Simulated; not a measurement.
# From PBEsol to G0W0: WTe2/WTe2/WTe2 (multilayer of trigonal-prismatic sheets), part 2 of 3

Wanted: the gap of WTe2/WTe2/WTe2 (multilayer of trigonal-prismatic sheets) with a many-body correction, and the time that it takes.

PBEsol, then G0W0 on it, plane waves, PAW. Known limits of the many-body steps: finite bands, screening cutoff and k mesh; no spin-orbit coupling in G0W0; screening cutoff under 40 eV in some runs.

So far. Step 2 (Bands along the symmetry lines): Over mesh and path the gap is 0.724 eV, from k = Γ to k = (0.200, 0.200, 0.000). The least direct gap found is 1.190 eV, at k = (0.333, 0.333, 0.000). On the 6×6×1 mesh alone the same run gives 0.822 eV, so that mesh misses an edge of PBEsol: 0.822 − 0.724 = +0.098 eV. The program's warnings for this run: xc potential rough in thin density.

## Step 3: G0W0 on the 9×9×1 mesh

G0W0 replaces the xc potential by a self-energy built once from the orbitals of the start. Levels are corrected in the window of bands that the input names, at points of the mesh.

This step: G0W0 on PBEsol, plane waves, PAW.

The input, input.yaml:

```yaml
crystal:
  lattice:
    - [3.4405640781, 0.0, 0.0]
    - [-1.720282039, 2.979615895, 0.0]
    - [0.0, 0.0, 57.3]
  atoms:
    - { symbol: W, position: [0.3333333333, 0.6666666667, 0.3832128411] }
    - { symbol: Te, position: [0.6666666667, 0.3333333333, 0.4151189316] }
    - { symbol: Te, position: [0.6666666667, 0.3333333333, 0.3513639983] }
    - { symbol: W, position: [0.6666666667, 0.3333333333, 0.5] }
    - { symbol: Te, position: [0.3333333333, 0.6666666667, 0.5318395953] }
    - { symbol: Te, position: [0.3333333333, 0.6666666667, 0.4681604047] }
    - { symbol: W, position: [0.3333333333, 0.6666666667, 0.6167871589] }
    - { symbol: Te, position: [0.6666666667, 0.3333333333, 0.6486360017] }
    - { symbol: Te, position: [0.6666666667, 0.3333333333, 0.5848810684] }
  periodic: [true, true, false]
kpoints:
  mp_grid: { grid: [9, 9, 1] }
hamiltonian:
  xc: pbesol
scf:
  occupations: { method: fixed }
  convergence: { dr2_threshold: 1.0e-10 }
gw:
  n_empty_bands: 781
  ecut_chi: 70.0
  qp_bands: [v3, c3]
  qp_kpoints: band_edges
  screening: { model: contour_deformation }
```

On the command line:

```bash
$ dft run input.yaml --threads 3 --pin off --max-ram 92160MiB --backend cuda --events-out ev --progress --plain --runs-dir out --devices 1 --max-vram 13GiB
```

Numbers of over 12 decimals in the logs are rounded to 6 here.

Output:

```text
GPUs: using 1 of 1 available (devices: 1).
[...]
GPU FFT provider: cuFFT
GPU libraries: cuBLAS 13.8.2, cuFFT 12.4.0, cuSOLVER 12.3.4
Crystal: 9 atoms, lattice volume = 587.414 Å³
Basis set: ecut = 420 eV, 11435 PW (Γ)
Bands: 83, of which v1, the nominal top of the filled ones, is band 69 counted from 1 (68 counted from 0)
Symmetry: 12 space group operations
[...]
k-points: 12 of 81 (time reversal used)
[...]
GPU buffer pool allocated for 221184 grid points (all kernels)
[...]
SCF iter   1: F=—  HF=-72179.359179 eV  |F-HF|=—  |Δ(HF+E_count)|=         —  Δρ=2.93e-3  dr2=7.11e-2  ethr=1.77e-3  ⟨swp⟩=7.2  Hψ=4517  notcnv=0  defer=131
[...]
SCF iter  13: F=-72179.359290 eV  HF=-72179.359290 eV  |F-HF|=6.84e-10  |Δ(HF+E_count)|=   1.02e-9  Δρ=4.87e-8  dr2=5.64e-11  ethr=1.00e-12  ⟨swp⟩=21.2  Hψ=7166  notcnv=0
SCF 1 converged in 13 iterations: F = -72179.359290 eV  dr2 = 5.64e-11
[...]
NSCF: frozen V_eff on 12 k-points
the band table was solved once the SCF had ended and its energy, with any forces and stress, was formed, with the checks that follow a solve (5374 applications of the Hamiltonian). They found nothing against the state; the energy, forces and stress were not computed again (output.eigenvalues in the input reference)
[...]
WARN: eigensolver did not converge (k=0): 2 band(s) unlocked after 6 eigensolves, warm-restarted (20 sweeps on the last) at ethr=1.55e-11 eV (storage-precision floor; scheduled 1.00e-12 eV) (lowest unlocked band 853, counted from 0; max residual 2.31e-4 eV among the unlocked bands, 2.31e-4 eV over every band; other slots of this pass that fall short are told together in one closing line; warning suppressed until the next SCF loop or pass starts)
G₀W₀ screening: q 1/12
[... further progress lines ...]
[...]
SCF converged after 13 iterations
Free energy (F): -72179.359290 eV
[...]
Internal energy: -72179.359290 eV  (E = F + TS)
E sigma→0 (E₀):  -72179.359290 eV
Fermi energy:    -4.518360 eV
[...]
--- Band table (eV; the first three rows and the last of 12) ---
  k-point 0: bands = [... 65 lower, -5.4337, -5.4337, -4.6030, -4.5184, -1.4421 (-1.4421°), -1.4421 (-1.4421°), -1.3882 (-1.3882°), -1.3882 (-1.3882°), ... 10 higher]
  k-point 1: bands = [... 65 lower, -5.5219, -5.5208, -4.7354, -4.6631, -1.9853, -1.9430, -1.9208, -1.9055, ... 10 higher]
  k-point 2: bands = [... 65 lower, -5.7816, -5.7260, -5.4879, -5.4094, -3.0794, -2.8917, -2.6429, -2.3659, ... 10 higher]
  k-point 11: bands = [... 65 lower, -6.6055, -4.9638, -4.7868, -4.5856, -3.3930, -3.3347, -3.3209, -3.3200, ... 10 higher]
  ° read free of the cell's end (the report's vacuum.weakly_bound_levels)
--- G₀W₀: contour deformation, 7 samples at zero and on the imaginary axis and 2 off it, 81 q-points, 781 empty bands' worth ---
  eigenvalues of the whole cell's RPA ε∞ on this k-mesh (on a slab, of 1 + 4πα/V) = 1.3236, 7.4502, 7.4502; static W/v taken at q = 0 is 0.256597
  band pass: the eigensolver left bands unlocked in 1 slot; of largest residual, k=0: 1 band unlocked, the lowest band 854 (counted from 1), max residual 2.31e-4 eV over all its bands; `*` marks the rows of those k-points, and any row can be off: every row's sums read bands of every k-point
  bands read: the sum over 850 bands ends inside a degenerate multiplet in 1 slot, whose members it reads at an even weight; the widest, k=0: bands 850 to 851 (counted from 1) at 1/2 each
  gw.qp_kpoints: band_edges: 10 of 12 stored k-points solved, in 1 pass; an edge of the gap read off the rows below is read off those points alone
    valence top: of the k-points left out ik 5 came nearest to being solved in a further pass, in band 69 (counted from 1, as in the quasiparticle table): it holds the edge there only if its correction is more favourable than any solved in that band by at least 0.518 eV; those differ by 0.189 eV
    conduction bottom: of the k-points left out ik 2 came nearest to being solved in a further pass, in band 70 (counted from 1, as in the quasiparticle table): it holds the edge there only if its correction is more favourable than any solved in that band by at least 0.584 eV; those differ by 0.129 eV
    ik  band        ε_KS         Σx   Σc(E_QP)       V_xc       Z   E_QP_lin       E_QP  E_QP is
     0    67     -5.4337   -19.7649     1.0013   -18.8849  0.7411    -5.3128    -5.3125  root *
     0    68     -4.6030   -17.6055     0.6767   -16.9446  0.7568    -4.5873    -4.5873  root *
     0    69     -4.5184   -18.4440     0.3967   -18.1718  0.7474    -4.3941    -4.3938  root *
     0    70     -1.4421   -12.7847    -3.8163   -17.0650  0.7431    -0.9714    -0.9782  root *
     0    71     -1.4421   -12.7847    -3.8163   -17.0650  0.7431    -0.9714    -0.9782  root *
     0    72     -1.3882   -12.7723    -3.8363   -17.0612  0.7362    -0.9297    -0.9358  root *
     1    67     -5.5208   -17.9450     1.1554   -16.7484  0.7427    -5.5620    -5.5620  root
     1    68     -4.7354   -18.3056     0.5605   -17.8400  0.7479    -4.6406    -4.6404  root
     1    69     -4.6631   -17.4302     0.7817   -16.6361  0.7611    -4.6755    -4.6755  root
     1    70     -1.9853   -12.6826    -3.8129   -16.9326  0.7355    -1.5413    -1.5481  root
     1    71     -1.9430   -12.6482    -3.7924   -16.9141  0.7398    -1.4618    -1.4696  root
     1    72     -1.9208   -12.7320    -3.8028   -16.9976  0.7386    -1.4505    -1.4581  root
     3    67     -5.4521   -17.6544     1.2117   -16.3967  0.7477    -5.4980    -5.4979  root
     3    68     -5.3157   -17.8615     1.1270   -16.7022  0.7447    -5.3480    -5.3480  root
     3    69     -5.2266   -18.0139     1.0499   -16.9584  0.7476    -5.2323    -5.2323  root
     3    70     -3.2046   -13.6044    -3.7064   -17.7634  0.7400    -2.7468    -2.7520  root
     3    71     -3.0015   -13.4388    -3.7805   -17.6788  0.7359    -2.5357    -2.5421  root
     3    72     -2.7473   -13.4303    -3.8737   -17.7659  0.7359    -2.2791    -2.2854  root
     4    67     -5.2614   -16.6731     1.1581   -15.4057  0.7599    -5.3710    -5.3708  root
     4    68     -5.0470   -16.8678     1.0671   -15.7065  0.7581    -5.1413    -5.1411  root
     4    69     -4.8813   -17.0411     0.9819   -15.9952  0.7625    -4.9454    -4.9453  root
     4    70     -2.7917   -13.5515    -3.9760   -17.9931  0.7328    -2.3196    -2.3262  root
     4    71     -2.7155   -15.9876    -4.1445   -20.6757  0.7165    -2.1620    -2.1719  root
     4    72     -2.6700   -15.9115    -4.1466   -20.6064  0.7133    -2.1110    -2.1218  root
     6    67     -5.4040   -18.4271     1.0370   -17.4355  0.7325    -5.3587    -5.3586  root
     6    68     -5.2875   -18.4990     0.9856   -17.5553  0.7333    -5.2457    -5.2457  root
     6    69     -5.2218   -18.5368     0.9346   -17.6576  0.7379    -5.1664    -5.1663  root
     6    70     -3.6012   -13.1853    -3.2487   -16.8378  0.7507    -3.1942    -3.1974  root
     6    71     -3.3101   -13.1635    -3.3944   -16.9882  0.7460    -2.8754    -2.8797  root
     6    72     -2.9906   -13.2423    -3.6235   -17.3117  0.7427    -2.5394    -2.5448  root
     7    67     -5.2835   -17.1798     0.9131   -16.2504  0.7430    -5.2998    -5.2998  root
     7    68     -5.1488   -17.3640     0.8749   -16.4759  0.7415    -5.1620    -5.1620  root
     7    69     -5.0460   -17.4990     0.8273   -16.6781  0.7463    -5.0396    -5.0396  root
     7    70     -3.3547   -13.9826    -3.5457   -17.9799  0.7411    -2.8986    -2.9032  root
     7    71     -3.0927   -13.8270    -3.6570   -17.9437  0.7368    -2.6272    -2.6330  root
     7    72     -2.7456   -14.0748    -3.8592   -18.4065  0.7306    -2.2664    -2.2732  root
     8    67     -5.3149   -16.2776     0.8739   -15.3407  0.7464    -5.3780    -5.3779  root
     8    68     -5.0785   -16.7526     0.7985   -15.9138  0.7447    -5.1188    -5.1187  root
     8    69     -4.9032   -17.1243     0.7090   -16.4146  0.7490    -4.9039    -4.9039  root
     8    70     -2.8032   -15.3920    -4.0548   -19.9646  0.7208    -2.2771    -2.2856  root
     8    71     -2.7196   -15.4522    -4.1075   -20.0850  0.7157    -2.1847    -2.1943  root
     8    72     -2.6483   -15.2573    -4.1847   -19.9551  0.7171    -2.1257    -2.1352  root
     9    67     -5.2967   -17.7464     0.8103   -16.9847  0.7334    -5.2482    -5.2481  root
     9    68     -5.1737   -17.8503     0.7650   -17.1305  0.7326    -5.1286    -5.1285  root
     9    69     -5.0758   -17.9053     0.7151   -17.2483  0.7378    -5.0176    -5.0176  root
     9    70     -3.6825   -13.5634    -3.2269   -17.1978  0.7488    -3.2718    -3.2750  root
     9    71     -3.3460   -13.4912    -3.3775   -17.2964  0.7458    -2.9141    -2.9183  root
     9    72     -2.8823   -13.4457    -3.6468   -17.5418  0.7398    -2.4272    -2.4330  root
    10    67     -5.2056   -16.8842     0.6276   -16.2781  0.7370    -5.1841    -5.1841  root
    10    68     -5.0231   -17.1959     0.5285   -16.7058  0.7349    -4.9848    -4.9847  root
    10    69     -4.8636   -17.4918     0.4111   -17.1572  0.7384    -4.7871    -4.7870  root
    10    70     -3.1764   -14.5468    -3.6601   -18.6744  0.7348    -2.7033    -2.7090  root
    10    71     -3.1287   -12.9356    -3.5264   -16.8824  0.7511    -2.7040    -2.7082  root
    10    72     -2.9269   -14.3689    -3.8078   -18.6591  0.7298    -2.4375    -2.4446  root
    11    67     -4.9638   -16.8710     0.4119   -16.4946  0.7385    -4.9283    -4.9283  root
    11    68     -4.7868   -17.1264     0.2822   -16.8983  0.7360    -4.7328    -4.7328  root
    11    69     -4.5856   -17.5869     0.1457   -17.5486  0.7379    -4.4783    -4.4781  root
    11    70     -3.3930   -12.4004    -3.3601   -16.1491  0.7579    -3.0014    -3.0044  root
    11    71     -3.3347   -15.0074    -3.6821   -19.1950  0.7343    -2.8233    -2.8292  root
    11    72     -3.3209   -15.0050    -3.6919   -19.2138  0.7286    -2.7974    -2.8041  root
```

Run time: 3.4 min. Hardware: 1 × NVIDIA H100 80GB HBM3 (shared by 6 runs) with 3 threads of AMD EPYC 7R13 (Zen 3), shared host; peak memory 4.8 GiB; 5.5 min of CPU time.

Numbers from this step:

| Quantity | Value |
| --- | --- |
| bands summed | 850 |
| plane waves in the screening matrix | 817 |
| q-points in the mesh | 81 |
| G0W0 gap over the corrected points | 1.119 eV |
| k of the valence top | 0, 0, 0 |
| k of the conduction bottom | 0.2222, 0.2222, 0 |
| starting gap on the mesh | 0.8358 eV |
| Z at the valence top | 0.7474 |
| Z at the conduction bottom | 0.7488 |
| least direct G0W0 gap over the corrected points | 1.474 eV |

Over 10 of 12 irreducible mesh points the G0W0 gap is 1.119 eV, from k = Γ to k = (0.222, 0.222, 0.000). The PBEsol gap of this run on the mesh is 0.836 eV. The two states that bound the G0W0 gap lie that far apart at the start, so the correction of the gap is 1.119 − 0.836 = +0.283 eV. The start of this run differs from the step before in mesh (6×6×1 and 9×9×1). The program's warnings for this run: eigensolver not converged.

Labels follow the order of the start: v1 is the top filled band, c1 the lowest empty one; levels that stay degenerate share a row, the window can cut a multiplet, doubted levels are not marked in this list, bands outside the window were not corrected, and the list may be a part of the corrected levels. Levels before and after the correction, in eV, zero at the valence-band top of each column:

```
           conduction bottom  valence top
Kohn-Sham               0.84         0.00
     G0W0               1.12         0.00
```

```
                        level  occupation  energy (eV)
Kohn-Sham                Γ v3           2       -0.915
Kohn-Sham                Γ v2           2       -0.085
Kohn-Sham                Γ v1           2        0.000
Kohn-Sham             Γ c1-c2           0        3.076
Kohn-Sham                Γ c3           0        3.130
Kohn-Sham  (0.222 0.222 0) v3           2       -0.778
Kohn-Sham  (0.222 0.222 0) v2           2       -0.655
Kohn-Sham  (0.222 0.222 0) v1           2       -0.557
Kohn-Sham  (0.222 0.222 0) c1           0        0.836
Kohn-Sham  (0.222 0.222 0) c2           0        1.172
Kohn-Sham  (0.222 0.222 0) c3           0        1.636
     G0W0                Γ v3           2       -0.919
     G0W0                Γ v2           2       -0.194
     G0W0                Γ v1           2        0.000
     G0W0             Γ c1-c2           0        3.416
     G0W0                Γ c3           0        3.458
     G0W0  (0.222 0.222 0) v3           2       -0.854
     G0W0  (0.222 0.222 0) v2           2       -0.735
     G0W0  (0.222 0.222 0) v1           2       -0.624
     G0W0  (0.222 0.222 0) c1           0        1.119
     G0W0  (0.222 0.222 0) c2           0        1.475
     G0W0  (0.222 0.222 0) c3           0        1.961
```

The parts of the quasiparticle energy for the two states that bound the G0W0 gap, in eV on the run's own scale (QP = start + Σx + Σc − Vxc, with Σc at the quasiparticle energy):

```
             edge                      k  band   start       Σx      Σc      Vxc      Z      QP
      valence top                      Γ    69  −4.518  −18.444   0.397  −18.172  0.747  −4.394
conduction bottom  (0.222, 0.222, 0.000)    70  −3.683  −13.563  −3.227  −17.198  0.749  −3.275
```

(Part 2 of 3 ends here.)

[Paths, hosts, dates, memory and timing lines, banners, echoed tables and standing remarks are left out of the program output.]

[Logs are printed without paths, hosts, clocks, repeated set-up lines and the standing remarks that a program may print on its own settings, such as how far it seeks lower states.]

[Runs of the session that timed out or met a known fault of the program may be left out.]

[Cells called generated may have been cut or substituted from an entry of the Crystallography Open Database or the Materials Project.]

[Hosts, paths, dates, database ids (printed as entryN), source tags and the programs' standing remarks are cut or masked in the printed files.]
